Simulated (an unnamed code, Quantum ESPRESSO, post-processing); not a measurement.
# Nb2NS2 MXene, 1 layer: capacitance across a vacuum gap, part 4 of 5

Aim: potential against charge for Nb2NS2 MXene, 1 layer facing a metal electrode, and the capacitance that follows.

Quantum ESPRESSO 7.5; plane-wave DFT, LDA, GBRV ultrasoft pseudopotentials; geometry by the unnamed code with PAW datasets.

So far. Step 6 (SCF with pw.x: charge 0.0123 e): The electrode's potential over the Fermi level goes from 5.677 to 7.167 eV, the far face's from 5.677 to 5.680 eV. Step 7 (Ground state: charge 0.0246 e): The electrode's potential over the Fermi level goes from 7.167 to 8.661 eV, the far face's from 5.680 to 5.681 eV.

**8. Ground state: charge 0.0493 e**

q5.in

```
&control
  prefix = 'q5'
  outdir = './out'
  pseudo_dir = './pseudo'
  calculation = 'scf'
  tprnfor = .true.
/
&system
  ibrav = 0
  nat = 5
  ntyp = 3
  ecutwfc = 40
  ecutrho = 200
  occupations = 'smearing'
  smearing = 'fd'
  degauss = 0.004
  assume_isolated = 'esm'
  esm_bc = 'bc3'
  tot_charge = 0.0493
/
&electrons
  conv_thr = 1e-08
  mixing_beta = 0.4
  electron_maxstep = 120
  mixing_mode = 'local-TF'
  startingpot = 'file'
/
ATOMIC_SPECIES
  S   32.0600  s_lda_v1.4.uspp.F.UPF
  Nb  92.9064  nb_lda_v1.uspp.F.UPF
  N   14.0070  n_lda_v1.2.uspp.F.UPF
CELL_PARAMETERS angstrom
  3.30613838108650 0.00000000000000 -0.00000000000000
  -1.65306919054325 2.86319982644767 -0.00000000000000
  -0.00000000000000 -0.00000000000000 22.01895940740000
ATOMIC_POSITIONS crystal
  S   0.333333333333 0.666666666667 -0.079202285500
  Nb  0.666666666667 0.333333333333 -0.006387532339
  N   0.000000000000 0.000000000000 0.045415406289
  Nb  0.333333333333 0.666666666667 0.097218345042
  S   0.666666666667 0.333333333333 0.170033099209
K_POINTS automatic
  24 24 1 0 0 0
```

The run is started by

```sh
$ cp -r out/q4.save out/q5.save
$ OMP_NUM_THREADS=1 mpirun -n 4 pw.x -nk 4 -in q5.in > q5.out
```

Output:

```text
[banner, memory and clock lines left out]
Program PWSCF v.7.5 starts
[...]
Message from routine setup:
[...]
number of electrons       =        42.95
     number of Kohn-Sham states=           26
     kinetic-energy cutoff     =      40.0000  Ry
     charge density cutoff     =     200.0000  Ry
[...]
number of k points=    61  Fermi-Dirac smearing, width (Ry)=  0.0040
[...]
Dense  grid:    67129 G-vectors     FFT dimensions: (  30,  30, 192)
[...]
The initial density is read from file :
[...]
negative rho (up, down):  3.434E-03 0.000E+00
     Starting wfcs are   38 randomized atomic wfcs
[...]
negative rho (up, down):  3.100E-03 0.000E+00
[...]
estimated scf accuracy    <       0.23712971 Ry
[...]
negative rho (up, down):  3.327E-03 0.000E+00
[...]
estimated scf accuracy    <       0.12822879 Ry
[...]
negative rho (up, down):  4.099E-03 0.000E+00
[...]
estimated scf accuracy    <       0.01412587 Ry
[...]
negative rho (up, down):  3.580E-03 0.000E+00
[...]
estimated scf accuracy    <       0.03554847 Ry
[...]
negative rho (up, down):  3.074E-03 0.000E+00
[...]
estimated scf accuracy    <       0.01837949 Ry
[...]
negative rho (up, down):  2.952E-03 0.000E+00
[...]
estimated scf accuracy    <       0.00334415 Ry
[...]
negative rho (up, down):  2.821E-03 0.000E+00
[...]
estimated scf accuracy    <       0.04050675 Ry
[...]
negative rho (up, down):  2.575E-03 0.000E+00
[...]
estimated scf accuracy    <       0.03393460 Ry
[...]
negative rho (up, down):  2.463E-03 0.000E+00
[...]
estimated scf accuracy    <       0.02282139 Ry
[...]
negative rho (up, down):  2.280E-03 0.000E+00
[...]
estimated scf accuracy    <       0.01966402 Ry
[...]
negative rho (up, down):  2.192E-03 0.000E+00
[...]
estimated scf accuracy    <       0.01138850 Ry
[...]
negative rho (up, down):  2.063E-03 0.000E+00
[...]
estimated scf accuracy    <       0.00503842 Ry
[...]
negative rho (up, down):  2.112E-03 0.000E+00
[...]
estimated scf accuracy    <       0.00011772 Ry
[...]
negative rho (up, down):  2.051E-03 0.000E+00
[...]
estimated scf accuracy    <       0.00050364 Ry
[...]
negative rho (up, down):  2.309E-03 0.000E+00
[...]
estimated scf accuracy    <       0.00108613 Ry
[...]
negative rho (up, down):  2.538E-03 0.000E+00
[...]
estimated scf accuracy    <       0.00028388 Ry
[...]
negative rho (up, down):  2.541E-03 0.000E+00
[...]
estimated scf accuracy    <       0.00123221 Ry
[...]
negative rho (up, down):  2.538E-03 0.000E+00
[...]
estimated scf accuracy    <       0.00108485 Ry
[...]
negative rho (up, down):  2.553E-03 0.000E+00
[...]
estimated scf accuracy    <       0.00122454 Ry
[...]
negative rho (up, down):  2.521E-03 0.000E+00
[...]
estimated scf accuracy    <       0.00129368 Ry
[...]
negative rho (up, down):  3.021E-03 0.000E+00
[...]
estimated scf accuracy    <       0.00197377 Ry
[...]
negative rho (up, down):  3.237E-03 0.000E+00
[...]
estimated scf accuracy    <       0.00036275 Ry
[...]
negative rho (up, down):  3.055E-03 0.000E+00
[...]
estimated scf accuracy    <       0.00003489 Ry
[...]
negative rho (up, down):  2.951E-03 0.000E+00
[...]
estimated scf accuracy    <       0.00000999 Ry
[...]
negative rho (up, down):  2.878E-03 0.000E+00
[...]
estimated scf accuracy    <       0.00000865 Ry
[...]
negative rho (up, down):  3.087E-03 0.000E+00
[...]
estimated scf accuracy    <       0.00002570 Ry
[...]
negative rho (up, down):  3.205E-03 0.000E+00
[...]
estimated scf accuracy    <       0.00001541 Ry
[...]
negative rho (up, down):  3.408E-03 0.000E+00
[...]
estimated scf accuracy    <       0.00000887 Ry
[...]
negative rho (up, down):  3.422E-03 0.000E+00
[...]
estimated scf accuracy    <       0.00001039 Ry
[...]
negative rho (up, down):  3.446E-03 0.000E+00
[...]
estimated scf accuracy    <       0.00000161 Ry
[...]
negative rho (up, down):  3.461E-03 0.000E+00
[...]
estimated scf accuracy    <       0.00007780 Ry
[...]
negative rho (up, down):  3.457E-03 0.000E+00
[...]
estimated scf accuracy    <       0.00000215 Ry
[...]
negative rho (up, down):  3.484E-03 0.000E+00
[...]
estimated scf accuracy    <       0.00000377 Ry
[...]
negative rho (up, down):  3.509E-03 0.000E+00
[...]
estimated scf accuracy    <       0.00000035 Ry
[...]
negative rho (up, down):  3.491E-03 0.000E+00
[...]
estimated scf accuracy    <       0.00000005 Ry
[...]
negative rho (up, down):  3.483E-03 0.000E+00
[...]
estimated scf accuracy    <       0.00000015 Ry
[...]
negative rho (up, down):  3.477E-03 0.000E+00
[...]
estimated scf accuracy    <       0.00000001 Ry
[...]
negative rho (up, down):  3.477E-03 0.000E+00
[...]
the Fermi energy is   -11.6760 ev
!    total energy              =    -304.91506688 Ry
     estimated scf accuracy    <          9.5E-09 Ry
     smearing contrib. (-TS)   =      -0.00124395 Ry
     internal energy E=F+TS    =    -304.91382293 Ry
[...]
one-electron contribution =  -23381.32427606 Ry
     hartree contribution      =   11672.21050423 Ry
     xc contribution           =     -58.79689799 Ry
     ewald contribution        =   11462.99684689 Ry
     convergence has been achieved in  38 iterations
     negative rho (up, down):  3.477E-03 0.000E+00
[...]
Total force =     0.031449     Total SCF correction =     0.000540
[...]
```

Numbers from this step:

- Fermi energy: -11.68 eV
- vacuum line at the lower end of the cell, over the Fermi level: 5.688 eV
- slope of the potential above: 0.9430 eV/Å
- vacuum line at the upper end of the cell, over the Fermi level: 11.68 eV

The electrode's potential over the Fermi level goes from 8.661 to 11.676 eV, the far face's from 5.681 to 5.688 eV.

Gauss's law asks for a slope of 180.95 q/A = 0.942 eV/Å in the gap; the run gives 0.943.

Each curve counts from the Fermi level of its own run.

The potential energy (potential at -0.0246 e) oscillates, so the rows of the table below give means over windows of 2.41 Å about each position, cut where the curve ends. Its maxima inside the range that stand out by 2 % of the span (Å: eV): -1.0: -5.30, 0.7: -9.84, 1.4: -9.81, 3.1: -5.41, 5.6: 5.11. Its minima: -1.7: -12.4, -0.1: -26.1, 1.0: -11.5, 2.2: -26.0, 3.7: -12.4.

The runs together. The potential energy by z; means over each step:

```tsv
z (Å)	potential at -0.0246 e (eV)	potential at -0.0123 e (eV)	potential at 0 e (eV)	potential at 0.0123 e (eV)	potential at 0.0246 e (eV)	potential at 0.0493 e (eV)
-9.80	5.68	5.67	5.68	5.68	5.68	5.69
-7.39	5.68	5.67	5.68	5.68	5.68	5.69
-4.98	5.67	5.66	5.67	5.67	5.67	5.68
-2.57	-1.21	-1.21	-1.21	-1.20	-1.20	-1.20
-0.16	-14.2	-14.2	-14.2	-14.2	-14.2	-14.2
2.25	-14.2	-14.2	-14.2	-14.2	-14.2	-14.1
4.66	-0.904	-0.811	-0.712	-0.612	-0.512	-0.304
7.07	4.56	5.11	5.67	6.23	6.80	7.95
9.48	3.44	4.55	5.68	6.81	7.94	10.2
```

**9. Potential against charge, and the capacitance**

This step gave:

```
mean capacitance (straight-line fit) : 1.396 μF/cm²
effective gap ε₀/C                   : 6.343 Å
```

The electrode's potential less the Fermi level by charge of the slab:

```tsv
charge of the slab (1e13 e/cm²)	electrode's potential less the Fermi level (eV)
-2.60	2.72
-1.30	4.19
0.00	5.68
1.30	7.17
2.60	8.66
5.21	11.7
```

The differential capacitance by charge of the slab:

```tsv
charge of the slab (1e13 e/cm²)	differential capacitance (μF/cm²)
-1.95	1.41
-0.65	1.40
0.65	1.40
1.95	1.39
3.90	1.39
```

**10. SCF with pw.x: between two electrodes with a field of 0.002 Ry/bohr**

bc2 puts electrodes at both ends of the cell; esm_efield times the cell length sets the bias between them, and the slab stays neutral.

bc2.in

```
&control
  prefix = 'bc2'
  outdir = './out'
  pseudo_dir = './pseudo'
  calculation = 'scf'
  tprnfor = .true.
/
&system
  ibrav = 0
  nat = 5
  ntyp = 3
  ecutwfc = 40
  ecutrho = 200
  occupations = 'smearing'
  smearing = 'fd'
  degauss = 0.004
  assume_isolated = 'esm'
  esm_bc = 'bc2'
  esm_efield = 0.002
/
&electrons
  conv_thr = 1e-07
  mixing_beta = 0.4
  electron_maxstep = 120
  mixing_mode = 'local-TF'
/
ATOMIC_SPECIES
  S   32.0600  s_lda_v1.4.uspp.F.UPF
  Nb  92.9064  nb_lda_v1.uspp.F.UPF
  N   14.0070  n_lda_v1.2.uspp.F.UPF
CELL_PARAMETERS angstrom
  3.30613838108650 0.00000000000000 -0.00000000000000
  -1.65306919054325 2.86319982644767 -0.00000000000000
  -0.00000000000000 -0.00000000000000 22.01895940740000
ATOMIC_POSITIONS crystal
  S   0.333333333333 0.666666666667 -0.124617692354
  Nb  0.666666666667 0.333333333333 -0.051802939193
  N   0.000000000000 0.000000000000 -0.000000000566
  Nb  0.333333333333 0.666666666667 0.051802938187
  S   0.666666666667 0.333333333333 0.124617692354
K_POINTS automatic
  24 24 1 0 0 0
```

The run is started by

```sh
$ OMP_NUM_THREADS=1 mpirun -n 4 pw.x -nk 4 -in bc2.in > bc2.out
```

Output:

```text
[banner, memory and clock lines left out]
Program PWSCF v.7.5 starts
[citation notice left out]

[...]
Message from routine setup:
[...]
bravais-lattice index     =            0
     lattice parameter (alat)  =       6.2477  a.u.
     unit-cell volume          =    1406.5853 (a.u.)^3
     number of atoms/cell      =            5
     number of atomic types    =            3
     number of electrons       =        43.00
     number of Kohn-Sham states=           26
     kinetic-energy cutoff     =      40.0000  Ry
     charge density cutoff     =     200.0000  Ry
     scf convergence threshold =      1.0E-07
     mixing beta               =       0.4000
     number of iterations used =            8  local-TF  mixing
     Exchange-correlation= SLA  PZ   NOGX NOGC
                           (   1   1   0   0   0   0   0)

     Effective Screening Medium Method
     Boundary Conditions: Metal-Slab-Metal
     total charge in unit cell        =   0.0000
     field strength                   =   0.0020 Ry/a.u.
     grid points for fit at edges     =        4

[...]
PseudoPot. # 1 for S  read from file:
     ./pseudo/s_lda_v1.4.uspp.F.UPF
     Pseudo is Ultrasoft + core correction, Zval =  6.0
     Generated by new atomic code, or converted to UPF format
     Using radial grid of  907 points,  6 beta functions with:
                l(1) =   0
                l(2) =   0
                l(3) =   1
                l(4) =   1
                l(5) =   2
                l(6) =   2
     Q(r) pseudized with  8 coefficients,  rinner =    1.300   1.300   1.300
                                                       1.300   1.300

     PseudoPot. # 2 for Nb read from file:
     ./pseudo/nb_lda_v1.uspp.F.UPF
     Pseudo is Ultrasoft + core correction, Zval = 13.0
     Generated by new atomic code, or converted to UPF format
     Using radial grid of  887 points,  6 beta functions with:
                l(1) =   0
                l(2) =   0
                l(3) =   1
                l(4) =   1
                l(5) =   2
                l(6) =   2
     Q(r) pseudized with  6 coefficients,  rinner =    1.000   1.000   1.000
                                                       1.000   1.000

     PseudoPot. # 3 for N  read from file:
     ./pseudo/n_lda_v1.2.uspp.F.UPF
     Pseudo is Ultrasoft + core correction, Zval =  5.0
     Generated by new atomic code, or converted to UPF format
     Using radial grid of  729 points,  4 beta functions with:
                l(1) =   0
                l(2) =   0
                l(3) =   1
                l(4) =   1
     Q(r) pseudized with  8 coefficients,  rinner =    0.900   0.900   0.900

     atomic species   valence    mass     pseudopotential
     S                 6.00    32.06000     S ( 1.00)
     Nb               13.00    92.90640     Nb( 1.00)
     N                 5.00    14.00700     N ( 1.00)

      6 Sym. Ops. (no inversion) found

[...]
number of k points=    61  Fermi-Dirac smearing, width (Ry)=  0.0040
[...]
Dense  grid:    67129 G-vectors     FFT dimensions: (  30,  30, 192)

     Smooth grid:    48167 G-vectors     FFT dimensions: (  25,  25, 180)

     Initial potential from superposition of free atoms

     starting charge      42.9956, renormalised to      43.0000

     negative rho (up, down):  3.125E-03 0.000E+00
     Starting wfcs are   38 randomized atomic wfcs

     Self-consistent Calculation

     iteration #  1     ecut=    40.00 Ry     beta= 0.40
     Davidson diagonalization with overlap
     ethr =  1.00E-02,  avg # of iterations =  1.0

     negative rho (up, down):  4.006E-03 0.000E+00

     total energy              =    -304.73835970 Ry
     estimated scf accuracy    <       1.50197908 Ry

     iteration #  2     ecut=    40.00 Ry     beta= 0.40
[...]
negative rho (up, down):  9.063E-03 0.000E+00

[...]
total energy              =    -304.45012034 Ry
     estimated scf accuracy    <       0.71941310 Ry

     iteration #  3     ecut=    40.00 Ry     beta= 0.40
[...]
negative rho (up, down):  5.336E-03 0.000E+00

[...]
total energy              =    -304.68268221 Ry
     estimated scf accuracy    <       0.44398844 Ry

     iteration #  4     ecut=    40.00 Ry     beta= 0.40
[...]
negative rho (up, down):  6.515E-03 0.000E+00

[...]
total energy              =    -304.84548819 Ry
     estimated scf accuracy    <       0.29193336 Ry

     iteration #  5     ecut=    40.00 Ry     beta= 0.40
[...]
negative rho (up, down):  5.709E-03 0.000E+00

[...]
total energy              =    -304.89251169 Ry
     estimated scf accuracy    <       0.02017164 Ry

     iteration #  6     ecut=    40.00 Ry     beta= 0.40
[...]
c_bands:  1 eigenvalues not converged
     c_bands:  5 eigenvalues not converged
     c_bands:  2 eigenvalues not converged
     c_bands:  1 eigenvalues not converged
[...]
negative rho (up, down):  7.883E-03 0.000E+00

[...]
total energy              =    -304.97698183 Ry
     estimated scf accuracy    <       0.16018819 Ry

[...]
iteration # 41     ecut=    40.00 Ry     beta= 0.40
[...]
negative rho (up, down):  3.419E-03 0.000E+00

[...]
total energy              =    -304.94619331 Ry
     estimated scf accuracy    <       0.00000038 Ry

     iteration # 42     ecut=    40.00 Ry     beta= 0.40
[...]
negative rho (up, down):  3.422E-03 0.000E+00

[...]
total energy              =    -304.94619063 Ry
     estimated scf accuracy    <       0.00000018 Ry

     iteration # 43     ecut=    40.00 Ry     beta= 0.40
[...]
negative rho (up, down):  3.419E-03 0.000E+00

[...]
total energy              =    -304.94619146 Ry
     estimated scf accuracy    <       0.00000023 Ry

     iteration # 44     ecut=    40.00 Ry     beta= 0.40
[...]
negative rho (up, down):  3.381E-03 0.000E+00

[...]
End of self-consistent calculation

          k = 0.0000 0.0000 0.0000 (  6023 PWs)   bands (ev):

   -60.9389 -60.8285 -37.3903 -36.9141 -36.9141 -36.8064 -36.8064 -36.7675
   -21.1176 -18.5515 -18.2124 -12.4128 -11.3840 -11.3840  -9.1423  -7.5827
    -7.4713  -7.4713  -6.4753  -6.4753  -5.8522  -5.8522  -5.3909  -4.3379
    -3.9930  -3.9929

          k = 0.0000 0.0481 0.0000 (  6039 PWs)   bands (ev):

   -60.9378 -60.8282 -37.3881 -36.9263 -36.9172 -36.8126 -36.8066 -36.7639
   -21.1017 -18.5351 -18.2116 -12.3810 -11.4076 -11.3720  -9.0887  -7.8977
    -7.4596  -7.2421  -6.6321  -6.6023  -5.8817  -5.7311  -5.3264  -4.2664
    -3.9935  -3.9707

[...]
the Fermi energy is    -5.1087 ev

!    total energy              =    -304.94620445 Ry
     estimated scf accuracy    <       0.00000004 Ry
     smearing contrib. (-TS)   =      -0.00121503 Ry
     internal energy E=F+TS    =    -304.94498942 Ry

     The total energy is F=E-TS. E is the sum of the following terms:
     one-electron contribution =  -11695.98154025 Ry
     hartree contribution      =    5839.85768810 Ry
     xc contribution           =     -58.82882863 Ry
     ewald contribution        =    5610.00769135 Ry

     convergence has been achieved in  44 iterations

     negative rho (up, down):  3.381E-03 0.000E+00

     Forces acting on atoms (cartesian axes, Ry/au):

     atom    1 type  1   force =     0.00000000   -0.00000000    0.02063855
     atom    2 type  2   force =     0.00000000    0.00000000    0.00981713
     atom    3 type  3   force =     0.00000000   -0.00000000    0.00000722
     atom    4 type  2   force =     0.00000000    0.00000000   -0.01022194
     atom    5 type  1   force =     0.00000000    0.00000000   -0.02029420

     Total force =     0.032228     Total SCF correction =     0.000922

[...]
```

Read from the output:

```
Fermi energy                                                   : -5.109 eV
slope of the potential below                                   : -0.07715 eV/Å
vacuum line at the lower end of the cell, over the Fermi level : 6.241 eV
slope of the potential above                                   : -0.07712 eV/Å
vacuum line at the upper end of the cell, over the Fermi level : 5.109 eV
```

Electrostatic potential energy of an electron; zero at the Fermi level. Table of potential energy, planar mean by z:

```tsv
z (Å)	potential energy, planar mean (eV)
-11.0	6.24
-10.5	6.20
-10.0	6.16
-9.5	6.12
-9.0	6.09
-8.5	6.05
-8.0	6.01
-7.5	5.97
-7.0	5.93
-6.5	5.89
-6.0	5.85
-5.5	5.81
-5.0	5.74
-4.5	5.57
-4.0	4.83
-3.5	1.29
-3.0	-9.29
-2.5	-10.8
-2.0	-5.56
-1.5	-18.4
-1.0	-24.7
-0.5	-11.2
0.0	-11.5
0.5	-11.2
1.0	-24.7
1.5	-18.4
2.0	-5.57
2.5	-10.8
3.0	-9.31
3.5	1.25
4.0	4.76
4.5	5.43
5.0	5.53
5.5	5.53
6.0	5.49
6.5	5.46
7.0	5.42
7.5	5.38
8.0	5.34
8.5	5.30
9.0	5.26
9.5	5.23
10.0	5.19
10.5	5.15
```

The set field of 0.051 V/Å over 22.0 Å is a bias of 1.13 V; the two ends of the cell differ by 1.13 eV. The slope in the vacuum is 0.077 eV/Å in size, more than the set field, because the slab carries little of the drop.

(Continued in part 5 of 5.)

[Logs are printed without paths, hosts, clocks, repeated set-up lines and the standing remarks that a program may print on its own settings, such as how far it seeks lower states.]

[Hosts, paths, dates, database ids (printed as entryN), source tags and the programs' standing remarks are cut or masked in the printed files.]

[Maps of the electrostatic potential energy from the unnamed code leave out the sawtooth potential of an applied field or a dipole correction, so their vacuum need not be flat; planar profiles and work functions include it.]
